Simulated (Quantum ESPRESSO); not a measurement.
# Grüneisen parameters and expansion of SiC (F-43m)

Wanted: mode Grüneisen parameters of SiC and a free-energy fit over volumes.

Main program and level: Quantum ESPRESSO 7.5; DFT LDA, scalar-relativistic, plane waves, GBRV ultrasoft pseudopotentials.

### Step 1. Starting point

Symmetry: F-43m, No. 216, cubic system. The conventional cell has a = 4.358 Å, b = 4.358 Å, c = 4.358 Å, α = 90.00°, β = 90.00°, γ = 90.00°. Nearest to Si lie 4 C at 1.89 Å. Nearest to C lie 4 Si at 1.89 Å. Farther neighbours are not listed.

### Step 2. A first coarse run

Before spending time, one coarse run tells the gap and the pressure of the starting cell.

Input file probe.in:

```
&control
   calculation = 'scf'
   prefix = 'x'
   outdir = './tmp'
   pseudo_dir = './pseudo'
   tprnfor = .true.
   tstress = .true.
   verbosity = 'high'
/
&system
   ibrav = 0
   nat = 2
   ntyp = 2
   ecutwfc = 45.0
   ecutrho = 270.0
   occupations = 'smearing'
   smearing = 'gaussian'
   degauss = 0.01
/
&electrons
   conv_thr = 1.0d-07
   mixing_beta = 0.7
   electron_maxstep = 100
/
ATOMIC_SPECIES
 Si     28.0850  Si.upf
 C      12.0110  C.upf
CELL_PARAMETERS angstrom
     0.000000000    2.179000000    2.179000000
     2.179000000    0.000000000    2.179000000
     2.179000000    2.179000000    0.000000000
ATOMIC_POSITIONS crystal
 Si     0.000000000   0.000000000   0.000000000
 C      0.250000000   0.250000000   0.250000000
K_POINTS automatic
 8 8 8 0 0 0
```

Run with:

```bash
OMP_NUM_THREADS=1 mpirun -n 8 pw.x -nk 8 -in probe.in > probe.out
```

What it wrote:

```text
Program PWSCF v.7.5

     This program is part of the open-source Quantum ESPRESSO suite
     for quantum simulation of materials; please cite
         "P. Giannozzi et al., J. Phys.:Condens. Matter 21 395502 (2009);
         "P. Giannozzi et al., J. Phys.:Condens. Matter 29 465901 (2017);
         "P. Giannozzi et al., J. Chem. Phys. 152 154105 (2020);
     in publications or presentations arising from this work. More details at

     Message from routine setup:
     using ibrav=0 with symmetry is DISCOURAGED, use correct ibrav instead

     G-vector sticks info
     --------------------
     sticks:   dense  smooth     PW     G-vecs:    dense   smooth      PW
     Sum         637     421    139                10417     5769    1067

     Using Slab Decomposition

     bravais-lattice index     =            0
     lattice parameter (alat)  =       5.8233  a.u.
     unit-cell volume          =     139.6363 (a.u.)^3
     number of atoms/cell      =            2
     number of atomic types    =            2
     number of electrons       =         8.00
     number of Kohn-Sham states=            8
     kinetic-energy cutoff     =      45.0000  Ry
     charge density cutoff     =     270.0000  Ry
     scf convergence threshold =      1.0E-07
     mixing beta               =       0.7000
     number of iterations used =            8  plain     mixing
     Exchange-correlation= SLA  PZ   NOGX NOGC
                           (   1   1   0   0   0   0   0)

     celldm(1)=   5.823326  celldm(2)=   0.000000  celldm(3)=   0.000000
     celldm(4)=   0.000000  celldm(5)=   0.000000  celldm(6)=   0.000000

     crystal axes: (cart. coord. in units of alat)
               a(1) = (   0.000000   0.707107   0.707107 )
               a(2) = (   0.707107   0.000000   0.707107 )
               a(3) = (   0.707107   0.707107   0.000000 )

     reciprocal axes: (cart. coord. in units 2 pi/alat)
               b(1) = ( -0.707107  0.707107  0.707107 )
               b(2) = (  0.707107 -0.707107  0.707107 )
               b(3) = (  0.707107  0.707107 -0.707107 )

     PseudoPot. # 1 for Si read from file:
     ./pseudo/Si.upf
     Pseudo is Ultrasoft + core correction, Zval =  4.0
     Using radial grid of  899 points,  6 beta functions with:
                l(1) =   0
                l(2) =   0
                l(3) =   1
                l(4) =   1
                l(5) =   2
                l(6) =   2
     Q(r) pseudized with  8 coefficients,  rinner =    0.900   0.900   0.900
                                                       0.900   0.900

     PseudoPot. # 2 for C  read from file:
     ./pseudo/C.upf
     Pseudo is Ultrasoft + core correction, Zval =  4.0
     Using radial grid of  721 points,  4 beta functions with:
                l(1) =   0
                l(2) =   0
                l(3) =   1
                l(4) =   1
     Q(r) pseudized with  8 coefficients,  rinner =    1.100   1.100   1.100

     atomic species   valence    mass     pseudopotential
     Si                4.00    28.08500     Si( 1.00)
     C                 4.00    12.01100     C ( 1.00)

     24 Sym. Ops. (no inversion) found

                                    s                        frac. trans.

      isym =  1     identity

 cryst.   s( 1) = (     1          0          0      )
                  (     0          1          0      )
                  (     0          0          1      )

 cart.    s( 1) = (  1.0000000 -0.0000000  0.0000000 )
                  ( -0.0000000  1.0000000  0.0000000 )
                  ( -0.0000000  0.0000000  1.0000000 )

      isym =  2     180 deg rotation - cart. axis [0,0,1]

 cryst.   s( 2) = (     0          1         -1      )
                  (     1          0         -1      )
                  (     0          0         -1      )

 cart.    s( 2) = ( -1.0000000  0.0000000  0.0000000 )
                  (  0.0000000 -1.0000000  0.0000000 )
                  (  0.0000000 -0.0000000  1.0000000 )

      isym =  3     180 deg rotation - cart. axis [0,1,0]

 cryst.   s( 3) = (     0         -1          1      )
                  (     0         -1          0      )
                  (     1         -1          0      )

 cart.    s( 3) = ( -1.0000000 -0.0000000 -0.0000000 )
                  (  0.0000000  1.0000000 -0.0000000 )
                  (  0.0000000  0.0000000 -1.0000000 )

      isym =  4     180 deg rotation - cart. axis [1,0,0]

 cryst.   s( 4) = (    -1          0          0      )
                  (    -1          0          1      )
                  (    -1          1          0      )

 cart.    s( 4) = (  1.0000000  0.0000000 -0.0000000 )
                  ( -0.0000000 -1.0000000 -0.0000000 )
                  ( -0.0000000 -0.0000000 -1.0000000 )

      isym =  5     120 deg rotation - cart. axis [-1,-1,-1]

 cryst.   s( 5) = (     0          0          1      )
[...]
cart.    s( 5) = (  0.0000000  1.0000000 -0.0000000 )
[...]
isym =  6     120 deg rotation - cart. axis [-1,1,1]

 cryst.   s( 6) = (     1         -1          0      )
[...]
cart.    s( 6) = ( -0.0000000 -1.0000000 -0.0000000 )
[...]
isym =  7     120 deg rotation - cart. axis [1,1,-1]

 cryst.   s( 7) = (    -1          1          0      )
[...]
cart.    s( 7) = ( -0.0000000  1.0000000  0.0000000 )
[...]
isym =  8     120 deg rotation - cart. axis [1,-1,1]

 cryst.   s( 8) = (     0          0         -1      )
[...]
cart.    s( 8) = (  0.0000000 -1.0000000  0.0000000 )
[...]
isym =  9     120 deg rotation - cart. axis [1,1,1]

 cryst.   s( 9) = (     0          1          0      )
[...]
cart.    s( 9) = ( -0.0000000  0.0000000  1.0000000 )
[...]
isym = 10     120 deg rotation - cart. axis [-1,1,-1]

 cryst.   s(10) = (    -1          0          1      )
[...]
cart.    s(10) = (  0.0000000 -0.0000000  1.0000000 )
[...]
isym = 11     120 deg rotation - cart. axis [1,-1,-1]

 cryst.   s(11) = (     1          0         -1      )
[...]
cart.    s(11) = (  0.0000000  0.0000000 -1.0000000 )
[...]
isym = 12     120 deg rotation - cart. axis [-1,-1,1]

 cryst.   s(12) = (     0         -1          0      )
[...]
cart.    s(12) = ( -0.0000000 -0.0000000 -1.0000000 )
[...]
isym = 13     inv. 180 deg rotation - cart. axis [1,1,0]

[...]
k = 0.3536 0.1768-0.1768 (   703 PWs)   bands (ev):

    -3.7631   3.2272   7.6308   7.6779  14.5382  16.7297  17.9152  18.5572

     occupation numbers
     1.0000   1.0000   1.0000   1.0000   0.0000   0.0000   0.0000   0.0000

          k =-0.2652-0.4419 0.4419 (   712 PWs)   bands (ev):

[...]
occupation numbers
[...]
k =-0.1768-0.3536 0.3536 (   714 PWs)   bands (ev):

[...]
occupation numbers
[...]
k =-0.0884-0.2652 0.2652 (   720 PWs)   bands (ev):

[...]
occupation numbers
[...]
k = 0.0000-0.1768 0.1768 (   706 PWs)   bands (ev):

[...]
occupation numbers
[...]
k = 0.3536 0.0000 0.0000 (   713 PWs)   bands (ev):

[...]
occupation numbers
[...]
k = 0.4419 0.0884-0.0884 (   710 PWs)   bands (ev):

[...]
occupation numbers
[...]
k =-0.1768-0.5303 0.5303 (   711 PWs)   bands (ev):

[...]
occupation numbers
[...]
k =-0.0884-0.4419 0.4419 (   710 PWs)   bands (ev):

[...]
occupation numbers
[...]
k = 0.0000-0.3536 0.3536 (   708 PWs)   bands (ev):

[...]
k = 0.5303-0.0000 0.0000 (   709 PWs)   bands (ev):

[...]
k =-0.0884-0.6187 0.6187 (   714 PWs)   bands (ev):

[...]
k = 0.0000-0.5303 0.5303 (   718 PWs)   bands (ev):

[...]
k =-0.7071 0.0000 0.0000 (   724 PWs)   bands (ev):

[...]
k = 0.3536 0.1768 0.0000 (   708 PWs)   bands (ev):

[...]
occupation numbers
[...]
k =-0.2652-0.4419 0.6187 (   712 PWs)   bands (ev):

[...]
occupation numbers
[...]
k =-0.1768-0.3536 0.5303 (   714 PWs)   bands (ev):

[...]
occupation numbers
[...]
k =-0.1768-0.5303 0.7071 (   712 PWs)   bands (ev):

[...]
occupation numbers
[...]
k =-0.0884-0.4419 0.6187 (   713 PWs)   bands (ev):

    -1.2156   2.0819   4.2023   5.8063  13.4894  17.1872  18.9449  21.2495

     occupation numbers
     1.0000   1.0000   1.0000   1.0000   0.0000   0.0000   0.0000   0.0000

          k = 0.0000-0.3536 0.5303 (   712 PWs)   bands (ev):

    -1.5851   2.3991   3.9316   6.3748  14.1729  17.5055  18.8691  20.5571

     occupation numbers
     1.0000   1.0000   1.0000   1.0000   0.0000   0.0000   0.0000   0.0000

          k =-0.7071 0.1768-0.0000 (   714 PWs)   bands (ev):

    -0.8787   1.7100   5.1305   5.1573  12.2289  15.0995  21.0346  22.3387

     occupation numbers
     1.0000   1.0000   1.0000   1.0000   0.0000   0.0000   0.0000   0.0000

          k =-0.7071 0.3536 0.0000 (   724 PWs)   bands (ev):

    -0.7501   2.1823   4.1990   4.5062  14.3576  18.5466  18.5875  18.8395

     occupation numbers
     1.0000   1.0000   1.0000   1.0000   0.0000   0.0000   0.0000   0.0000

     the Fermi energy is     9.9637 ev

!    total energy              =     -21.19999777 Ry
     estimated scf accuracy    <       0.00000005 Ry
     smearing contrib. (-TS)   =      -0.00000000 Ry
     internal energy E=F+TS    =     -21.19999777 Ry

     The total energy is F=E-TS. E is the sum of the following terms:
     one-electron contribution =       5.52307409 Ry
     hartree contribution      =       2.31403779 Ry
     xc contribution           =      -8.10588788 Ry
     ewald contribution        =     -20.93122177 Ry

     convergence has been achieved in   7 iterations

     Forces acting on atoms (cartesian axes, Ry/au):

     atom    1 type  1   force =     0.00000000   -0.00000000   -0.00000000
     atom    2 type  2   force =    -0.00000000   -0.00000000   -0.00000000
     The non-local contrib.  to forces
     atom    1 type  1   force =     0.00000000    0.00000000   -0.00000000
     atom    2 type  2   force =    -0.00000000    0.00000000   -0.00000000
     The ionic contribution  to forces
     atom    1 type  1   force =    -0.00000000   -0.00000000   -0.00000000
     atom    2 type  2   force =     0.00000000    0.00000000    0.00000000
     The local contribution  to forces
     atom    1 type  1   force =     0.00000000   -0.00000000    0.00000000
     atom    2 type  2   force =     0.00000000    0.00000000    0.00000000
     The core correction contribution to forces
     atom    1 type  1   force =     0.00000000    0.00000000   -0.00000000
     atom    2 type  2   force =     0.00000000    0.00000000    0.00000000
     The Hubbard contrib.    to forces
     atom    1 type  1   force =     0.00000000    0.00000000    0.00000000
     atom    2 type  2   force =     0.00000000    0.00000000    0.00000000
     The SCF correction term to forces
     atom    1 type  1   force =     0.00000000   -0.00000000   -0.00000000
     atom    2 type  2   force =    -0.00000000    0.00000000   -0.00000000

     Total force =     0.000000     Total SCF correction =     0.000000

     Computing stress (Cartesian axis) and pressure

          total   stress  (Ry/bohr**3)                   (kbar)     P=      -45.18
  -0.00030714   0.00000000   0.00000000          -45.18        0.00        0.00
   0.00000000  -0.00030714   0.00000000            0.00      -45.18        0.00
  -0.00000000   0.00000000  -0.00030714           -0.00        0.00      -45.18

     kinetic stress (kbar)   6938.38     -0.00      0.00
                               -0.00   6938.38     -0.00
                                0.00     -0.00   6938.38

     local   stress (kbar)  -1107.46      0.00      0.00
                                0.00  -1107.46      0.00
                                0.00      0.00  -1107.46

     nonloc. stress (kbar)   2879.73      0.00      0.00
                                0.00   2879.73      0.00
                                0.00      0.00   2879.73

     hartree stress (kbar)    812.60      0.00     -0.00
                                0.00    812.60      0.00
                               -0.00      0.00    812.60

     exc-cor stress (kbar)    -76.14      0.00      0.00
                                0.00    -76.14      0.00
                                0.00      0.00    -76.14

     corecor stress (kbar)  -2142.04     -0.00      0.00
                               -0.00  -2142.04     -0.00
                                0.00     -0.00  -2142.04

     ewald   stress (kbar)  -7350.26      0.00      0.00
                                0.00  -7350.26      0.00
                                0.00      0.00  -7350.26

     hubbard stress (kbar)      0.00      0.00      0.00
                                0.00      0.00      0.00
                                0.00      0.00      0.00

     DFT-D   stress (kbar)      0.00      0.00      0.00
[...]
XDM     stress (kbar)      0.00      0.00      0.00
[...]
dft-nl  stress (kbar)      0.00      0.00      0.00
                                0.00      0.00      0.00
                                0.00      0.00      0.00

     TS-vdW  stress (kbar)      0.00      0.00      0.00
                                0.00      0.00      0.00
                                0.00      0.00      0.00

     MDB     stress (kbar)      0.00      0.00      0.00
                                0.00      0.00      0.00
                                0.00      0.00      0.00

     3D-RISM stress (kbar)      0.00      0.00      0.00
                                0.00      0.00      0.00
                                0.00      0.00      0.00

     Writing all to output data dir ./tmp/x.save/ :
     XML data file, charge density, pseudopotentials, collected wavefunctions

   JOB DONE.
```

Wall time 1.2 s (8 MPI ranks of Arm Neoverse V2, shared host); 8.5 s of CPU time.

This step gave:

```yaml
volume_per_atom: 10.35 Å³
pressure: -4.518 GPa
gap_on_the_k_mesh: 1.318 eV
```

The start is under -4.5 GPa at this level and looks like an insulator or semiconductor on this mesh.

[end of part 1 of 8]

[Logs are printed without paths, hosts, clocks, repeated set-up lines and the standing remarks that a program may print on its own settings, such as how far it seeks lower states.]

[Hosts, paths, dates, database ids (printed as entryN), source tags and the programs' standing remarks are cut or masked in the printed files.]

[A step with changed settings may run another functional than the one named; its input shows which.]

[Of the runs on displaced cells, only some may be shown.]
